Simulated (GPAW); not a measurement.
Records of electronic-structure calculations.

```
! title: Work function of a 8-layer slab of Rh(100) at several levels
! method: GPAW, PAW setups; slab in vacuum (and 2 further levels or steps)
! program: GPAW 26.7.0
! settings of one run: mode pw, cutoff 400 eV, PBE, k mesh (12, 12), fermi-dirac smearing, smearing width 0.1 eV, nbands 160, dipole on, probe 6.8 Å
! cost: 10 runs, 8 h in all on 1 thread of Arm Neoverse V2, shared host (the runs of this entry)
! notes: The in-plane lattice was kept as typed, which isn’t the functional’s own and leaves some strain; spin-orbit coupling and temperature are left out.
! work function, upper and lower face: 5.041 and 5.029 eV
! dipole along the normal: -4.4e-4 e Å
CELL_PARAMETERS angstrom
2.68701 0.00000 0.00000
0.00000 2.68701 0.00000
0.00000 0.00000 31.30000
ATOMIC_POSITIONS crystal
Rh 0.50000 0.50000 0.28754
Rh 0.00000 0.00000 0.34824
Rh 0.50000 0.50000 0.40895
Rh 0.00000 0.00000 0.46965
Rh 0.50000 0.50000 0.53162
Rh 0.00000 0.00000 0.59355
Rh 0.50000 0.50000 0.65566
Rh 0.00000 0.00000 0.71530
```

[Logs are printed without paths, hosts, clocks, repeated set-up lines and the standing remarks that a program may print on its own settings, such as how far it seeks lower states.]

[Hosts, paths, dates, database ids (printed as entryN), source tags and the programs' standing remarks are cut or masked in the printed files.]
